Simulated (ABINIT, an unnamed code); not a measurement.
# CeSnS3 (Pm-3m): zone-centre phonons, part 2 of 5

Which modes does CeSnS3 (Pm-3m) have at the zone centre?

ABINIT 10.8.3; DFT PBE, scalar-relativistic, plane waves, PseudoDojo norm-conserving, 4f in core pseudopotentials.

So far. Step 2 (Relaxation): The volume changes by +1.0 % from the cell with which this run began. Step 3 (Self-consistent run for the response): The cell stands at -0.22 GPa: the relaxation ran with a smoothed and higher cutoff, and the difference is a stress of the finite basis. The relaxed cell has a = 5.502 Å (conventional setting).

The structure was built from a prototype and need not be the compound's stable phase.

## (4) Zone-centre response

At q = 0 one unit cell holds all displacements. The response is solved for single atoms along the cell's directions, and symmetry skips those that follow from others. The crystal is treated as a metal, which screens a static field, so no field response is asked.

The input, dfpt_gamma.abi:

```

# common to the responses
getwfk_filepath "gso_WFK"
kptopt 2
nqpt 1
qpt 0.0 0.0 0.0
asr 0
chneut 0

# displacements
rfphon 1
rfatpol 1 5
rfdir 1 1 1
tolvrs 1.0d-10
prtwf 0

# basis, mesh and filling
ecut 32.0
ngkpt 6 6 6
nshiftk 1
shiftk 0.0 0.0 0.0
istwfk *1
occopt 3
tsmear 0.01
nband 30
nstep 100
diemac 1000000.0
prtebands 0
prtgsr 0
useylm 1

# cell and atoms
acell 10.39710422 10.39710422 10.39710422
rprim 
    1.0 0.0 0.0
    0.0 1.0 0.0
    0.0 0.0 1.0
ntypat 3
znucl 50 58 16
natom 5
typat 1 2 3 3 3
xred 
    0.0 0.0 0.0
    0.5 0.5 0.5
    0.5 0.5 0.0
    0.5 0.0 0.5
    0.0 0.5 0.5
pp_dirpath "./pseudo"
pseudos "Sn.upf, Ce.upf, S.upf"
```

Launch:

```sh
$ OMP_NUM_THREADS=1 mpirun -n 4 abinit dfpt_gamma.abi > dfpt_gamma.log
```

Numbers of over 12 decimals in the logs are rounded to 6 here.

dfpt_gamma.abo, the main output file:

```text
[banners, grids, parts of the stress and lines that vanish by symmetry left out]
- input  file    -> dfpt_gamma.abi
- output file    -> dfpt_gamma.abo
- root for input  files -> dfpt_gammai
- root for output files -> dfpt_gammao

 Symmetries : space group Pm -3 m (#221); Bravais cP (primitive cubic)
================================================================================
 Values of the parameters that define the memory need of the present run (RF).
     intxc =       0      iscf =       7    lmnmax =      25     lnmax =       7
     mgfft =      54  mpssoang =       4    mqgrid =    3001     natom =       5
  nloc_mem =       1    nspden =       1   nspinor =       1    nsppol =       1
      nsym =      48    n1xccc =    2501    ntypat =       3    occopt =       3
   xclevel =       2
-    mband =          30        mffmem =           1         mkmem =          28
-   mkqmem =          28        mk1mem =          28           mpw =        9808
      nfft =      157464          nkpt =         112
- my_mband =          30
================================================================================
================================================================================

--------------------------------------------------------------------------------
------------- Echo of variables that govern the present computation ------------
--------------------------------------------------------------------------------
-
- outvars: echo of selected default values
-   iomode0 =  0 , fftalg0 =312 , wfoptalg0 =  0
-
- outvars: echo of global parameters not present in the input file
-  max_nthreads =    1
-
 -outvars: echo values of preprocessed input variables
 [... echo left out ...]
================================================================================

 chkinp: Checking input parameters for consistency.

[...]
== DATASET  1 ==================================================================
-   mpi_nproc: 4, omp_nthreads: 1 (-1 if OMP is not activated)

--- !DatasetInfo
iteration_state: {dtset: 1, }
dimensions: {natom: 5, nkpt: 112, mband: 30, nsppol: 1, nspinor: 1, nspden: 1, mpw: 9808, }
cutoff_energies: {ecut:  32.0, pawecutdg:  -1.0, }
electrons: {nelect:   4.30000000E+01, charge:   0.00000000E+00, occopt:   3.00000000E+00, tsmear:   1.00000000E-02, }
meta: {optdriver: 1, rfphon: 1, }
...

 mkfilename: getwfk from: gso_WFK

 Real(R)+Recip(G) space primitive vectors, cartesian coordinates (Bohr,Bohr^-1):
 R(1)= 10.3971042  0.0000000  0.0000000  G(1)=  0.0961806  0.0000000  0.0000000
 R(2)=  0.0000000 10.3971042  0.0000000  G(2)=  0.0000000  0.0961806  0.0000000
 R(3)=  0.0000000  0.0000000 10.3971042  G(3)=  0.0000000  0.0000000  0.0961806
 Unit cell volume ucvol=  1.1239246E+03 bohr^3
 Angles (23,13,12)=  9.00000000E+01  9.00000000E+01  9.00000000E+01 degrees
 setup1 : take into account q-point for computing boxcut.

 getcut: wavevector=  0.0000  0.0000  0.0000  ngfft=  54  54  54
         ecut(hartree)=     32.000   => boxcut(ratio)=   2.03958

--- Pseudopotential description ------------------------------------------------
- pspini: atom type   1  psp file is ./pseudo/Sn.upf

- pspini: atom type   2  psp file is ./pseudo/Ce.upf

- pspini: atom type   3  psp file is ./pseudo/S.upf

   4.15532718E+03                                ecore*ucvol(ha*bohr**3)
--------------------------------------------------------------------------------

 ==>  initialize data related to q vector <==

 The list of irreducible perturbations for this q vector is:
    1)    idir= 1    ipert=   1
    2)    idir= 1    ipert=   2
    3)    idir= 1    ipert=   3
    4)    idir= 3    ipert=   3

[...]
The perturbation idir=   2  ipert=   1 is
 symmetric of a previously calculated perturbation.
 So, its SCF calculation is not needed.

 The perturbation idir=   3  ipert=   1 is
 symmetric of a previously calculated perturbation.
 So, its SCF calculation is not needed.

 The perturbation idir=   2  ipert=   2 is
 symmetric of a previously calculated perturbation.
 So, its SCF calculation is not needed.

 The perturbation idir=   3  ipert=   2 is
 symmetric of a previously calculated perturbation.
 So, its SCF calculation is not needed.

[...]
The perturbation idir=   2  ipert=   5 is
 symmetric of a previously calculated perturbation.
 So, its SCF calculation is not needed.

 The perturbation idir=   3  ipert=   5 is
 symmetric of a previously calculated perturbation.
 So, its SCF calculation is not needed.

--------------------------------------------------------------------------------
 Perturbation wavevector (in red.coord.)   0.000000  0.000000  0.000000
 Perturbation : displacement of atom   1   along direction   1
 Found     8 symmetries that leave the perturbation invariant.

[...]
dfpt_looppert : total number of electrons, from k and k+q
  fully or partially occupied states are    4.300000E+01 and    4.300000E+01.
 Initialisation of the first-order wave-functions :
  ireadwf=   0

--- !BeginCycle
iteration_state: {dtset: 1, }
solver: {iscf: 7, nstep: 100, nline: 4, wfoptalg: 0, }
tolerances: {tolvrs: 1.00E-10, }
...

     iter   2DEtotal(Ha)        deltaE(Ha) residm    vres2
-ETOT  1   5.551414     -3.623E+04 4.588E+01 1.565E+03
 ETOT  2  -3.040452     -8.592E+00 3.306E-02 2.726E+02
 ETOT  3  -3.147577     -1.071E-01 4.531E-03 1.817E+01
 ETOT  4  -3.155479     -7.902E-03 6.911E-03 2.401E+00
 ETOT  5  -3.156710     -1.231E-03 1.509E-03 1.007E-01
[...]
At SCF step   14       vres2   =  5.85E-11 < tolvrs=  1.00E-10 =>converged.
[...]
Mean square residual over all n,k,spin=   21.572E-08; max=  13.169E-05

 Thirteen components of 2nd-order total energy (hartree) are
 1,2,3: 0th-order hamiltonian combined with 1st-order wavefunctions
     kin0=   4.65109381E+04 eigvalue=   4.99945498E+03  local=  -2.34952290E+04
 4,5,6: 1st-order hamiltonian combined with 1st and 0th-order wfs
 loc psp =  -9.62598359E+03  Hartree=   3.21471170E+03     xc=  -6.22379193E+02
 note that "loc psp" includes a xc core correction that could be resolved
 7,8,9: eventually, occupation + non-local contributions
    edocc=   2.04129708E+01     enl0=   5.60888229E+03   enl1=  -6.28476001E+04
 1-9 gives the relaxation energy (to be shifted if some occ is /=2.0)
   erelax=  -3.62367919E+04
 10,11,12 Non-relaxation  contributions : frozen-wavefunctions and Ewald
 fr.local=   4.45968563E+03 fr.nonlo=   3.14122362E+04  Ewald=   1.63569470E+02
 13,14 Frozen wf xc core corrections (1) and (2)
 frxc 1  =  -1.30603132E+03  frxc 2 =   1.50417520E+03
 Resulting in :
 2DEtotal=   -0.3156726260E+01 Ha. Also 2DEtotal=   -0.858988975313E+02 eV
    (2DErelax=   -3.6236791877E+04 Ha. 2DEnonrelax=    3.6233635151E+04 Ha)
    (  non-var. 2DEtotal :   -3.1567194730E+00 Ha)

[...]
Perturbation wavevector (in red.coord.)   0.000000  0.000000  0.000000
 Perturbation : displacement of atom   2   along direction   1
 Found     8 symmetries that leave the perturbation invariant.

[...]
dfpt_looppert : total number of electrons, from k and k+q
  fully or partially occupied states are    4.300000E+01 and    4.300000E+01.
 Initialisation of the first-order wave-functions :
  ireadwf=   0

--- !BeginCycle
iteration_state: {dtset: 1, }
solver: {iscf: 7, nstep: 100, nline: 4, wfoptalg: 0, }
tolerances: {tolvrs: 1.00E-10, }
...

     iter   2DEtotal(Ha)        deltaE(Ha) residm    vres2
-ETOT  1   11.976499839504     -1.937E+03 5.684E+00 1.034E+04
[...]
At SCF step   14       vres2   =  3.28E-11 < tolvrs=  1.00E-10 =>converged.
[...]
Mean square residual over all n,k,spin=   30.143E-07; max=  15.318E-04

 Thirteen components of 2nd-order total energy (hartree) are
 1,2,3: 0th-order hamiltonian combined with 1st-order wavefunctions
     kin0=   1.27682838E+03 eigvalue=   2.21565055E+02  local=  -7.98258830E+02
 4,5,6: 1st-order hamiltonian combined with 1st and 0th-order wfs
 loc psp =  -2.24837556E+03  Hartree=   6.06371948E+02     xc=  -1.59147643E+02
 note that "loc psp" includes a xc core correction that could be resolved
 7,8,9: eventually, occupation + non-local contributions
    edocc=   2.21089721E+02     enl0=   5.72069704E+02   enl1=  -1.63266111E+03
 1-9 gives the relaxation energy (to be shifted if some occ is /=2.0)
   erelax=  -1.94051833E+03
 10,11,12 Non-relaxation  contributions : frozen-wavefunctions and Ewald
 fr.local=   1.01118332E+03 fr.nonlo=   8.20331399E+02  Ewald=   1.41813924E+02
 13,14 Frozen wf xc core corrections (1) and (2)
 frxc 1  =  -2.04675280E+02  frxc 2 =   1.80423076E+02
 Resulting in :
 2DEtotal=    0.8558102988E+01 Ha. Also 2DEtotal=    0.232877845945E+03 eV
    (2DErelax=   -1.9405183339E+03 Ha. 2DEnonrelax=    1.9490764369E+03 Ha)
    (  non-var. 2DEtotal :    8.5581019935E+00 Ha)

[...]
Perturbation wavevector (in red.coord.)   0.000000  0.000000  0.000000
 Perturbation : displacement of atom   3   along direction   1
 Found     4 symmetries that leave the perturbation invariant.

[...]
dfpt_looppert : total number of electrons, from k and k+q
  fully or partially occupied states are    4.300000E+01 and    4.300000E+01.
 Initialisation of the first-order wave-functions :
  ireadwf=   0

--- !BeginCycle
iteration_state: {dtset: 1, }
solver: {iscf: 7, nstep: 100, nline: 4, wfoptalg: 0, }
tolerances: {tolvrs: 1.00E-10, }
...

     iter   2DEtotal(Ha)        deltaE(Ha) residm    vres2
-ETOT  1 -0.586203     -7.638E+02 2.179E+00 3.196E+03
[...]
At SCF step   15       vres2   =  6.74E-11 < tolvrs=  1.00E-10 =>converged.
[...]
Mean square residual over all n,k,spin=   72.184E-08; max=  76.941E-05

 Thirteen components of 2nd-order total energy (hartree) are
 1,2,3: 0th-order hamiltonian combined with 1st-order wavefunctions
     kin0=   7.12372721E+02 eigvalue=   6.23411898E+00  local=  -5.12143283E+02
 4,5,6: 1st-order hamiltonian combined with 1st and 0th-order wfs
 loc psp =  -6.06120030E+02  Hartree=   2.25998776E+02     xc=  -6.71734935E+01
 note that "loc psp" includes a xc core correction that could be resolved
 7,8,9: eventually, occupation + non-local contributions
    edocc=   1.85708878E+01     enl0=   3.81154210E+02   enl1=  -9.23907842E+02
 1-9 gives the relaxation energy (to be shifted if some occ is /=2.0)
   erelax=  -7.65013936E+02
 10,11,12 Non-relaxation  contributions : frozen-wavefunctions and Ewald
 fr.local=   3.12288091E+02 fr.nonlo=   4.58515512E+02  Ewald=   1.39682769E+01
 13,14 Frozen wf xc core corrections (1) and (2)
 frxc 1  =  -9.51045853E+01  frxc 2 =   7.35510907E+01
 Resulting in :
 2DEtotal=   -0.1795550692E+01 Ha. Also 2DEtotal=   -0.488594234172E+02 eV
    (2DErelax=   -7.6501393585E+02 Ha. 2DEnonrelax=    7.6321838516E+02 Ha)
    (  non-var. 2DEtotal :   -1.7955508933E+00 Ha)

[...]
Perturbation wavevector (in red.coord.)   0.000000  0.000000  0.000000
 Perturbation : displacement of atom   3   along direction   3
 Found     8 symmetries that leave the perturbation invariant.

--------------------------------------------------------------------------------

--------------------------------------------------------------------------------

 dfpt_looppert : total number of electrons, from k and k+q
  fully or partially occupied states are    4.300000E+01 and    4.300000E+01.
 Initialisation of the first-order wave-functions :
  ireadwf=   0

--- !BeginCycle
iteration_state: {dtset: 1, }
solver: {iscf: 7, nstep: 100, nline: 4, wfoptalg: 0, }
tolerances: {tolvrs: 1.00E-10, }
...

     iter   2DEtotal(Ha)        deltaE(Ha) residm    vres2
-ETOT  1   14.245584326966     -8.120E+02 2.309E+00 8.384E+03
[...]
ETOT 13   11.940037410687      2.581E-11 2.467E-04 2.583E-10
 ETOT 14   11.940037410680     -6.821E-12 4.610E-05 1.776E-11

 At SCF step   14       vres2   =  1.78E-11 < tolvrs=  1.00E-10 =>converged.
[...]
Mean square residual over all n,k,spin=   73.970E-09; max=  46.102E-06

 Thirteen components of 2nd-order total energy (hartree) are
 1,2,3: 0th-order hamiltonian combined with 1st-order wavefunctions
     kin0=   7.39592788E+02 eigvalue=   9.73561581E+00  local=  -5.48033141E+02
 4,5,6: 1st-order hamiltonian combined with 1st and 0th-order wfs
 loc psp =  -5.93500365E+02  Hartree=   2.39482875E+02     xc=  -6.79999971E+01
 note that "loc psp" includes a xc core correction that could be resolved
 7,8,9: eventually, occupation + non-local contributions
    edocc=   3.32378879E+01     enl0=   4.08302827E+02   enl1=  -1.03513735E+03
 1-9 gives the relaxation energy (to be shifted if some occ is /=2.0)
   erelax=  -8.14318856E+02
 10,11,12 Non-relaxation  contributions : frozen-wavefunctions and Ewald
 fr.local=   7.73010033E+01 fr.nonlo=   5.32942376E+02  Ewald=   2.40381837E+02
 13,14 Frozen wf xc core corrections (1) and (2)
 frxc 1  =  -9.39511963E+01  frxc 2 =   6.95848737E+01
 Resulting in :
 2DEtotal=    0.1194003741E+02 Ha. Also 2DEtotal=    0.324904969773E+03 eV
    (2DErelax=   -8.1431885647E+02 Ha. 2DEnonrelax=    8.2625889388E+02 Ha)
    (  non-var. 2DEtotal :    1.1940037472E+01 Ha)

[...]
---- first-order wavefunction calculations are completed ----

 ==> Compute Derivative Database <==

 [... matrices left out ...]
  Phonon wavevector (reduced coordinates) :  0.00000  0.00000  0.00000
 Phonon energies in Hartree :
  -6.162500E-04 -6.162500E-04 -6.162500E-04 -5.793084E-04 -5.793084E-04
  -5.793084E-04 -1.029285E-04 -1.029285E-04 -1.029285E-04 -8.646342E-06
  -8.646342E-06 -8.646341E-06  1.490753E-03  1.490753E-03  1.490753E-03
 Phonon frequencies in cm-1    :
- -1.352512E+02 -1.352512E+02 -1.352512E+02 -1.271435E+02 -1.271435E+02
- -1.271435E+02 -2.259020E+01 -2.259020E+01 -2.259020E+01 -1.897653E+00
- -1.897653E+00 -1.897653E+00  3.271826E+02  3.271826E+02  3.271826E+02

== END DATASET(S) ==============================================================
================================================================================

 -outvars: echo values of variables after computation
            acell      1.0397104220E+01  1.0397104220E+01  1.0397104220E+01 Bohr
           etotal      1.1940037411E+01
            fcart      0.0000000000E+00  0.0000000000E+00  0.0000000000E+00
           strten      0.0000000000E+00  0.0000000000E+00  0.0000000000E+00
================================================================================
```

Read from the output:

```yaml
largest_acoustic_frequency_at_the_zone_centre_before_the_sum_rule: -1.9 cm⁻¹
highest_optical_zone_centre_mode_no_lo_to_term: 327.2 cm⁻¹
lowest_optical_zone_centre_mode: -135.2 cm⁻¹
```

The acoustic modes at Γ come out as far as 1.9 cm⁻¹ from zero, where they should vanish, a small numerical error. The lowest optical mode is imaginary, 135i cm⁻¹, an instability at this level and on this k mesh.

(Part 2 of 5 ends here.)

[Host names and launcher messages were left out of these logs when they were recorded.]

[Logs are printed without paths, hosts, clocks, repeated set-up lines and the standing remarks that a program may print on its own settings, such as how far it seeks lower states.]

[Hosts, paths, dates, database ids (printed as entryN), source tags and the programs' standing remarks are cut or masked in the printed files.]
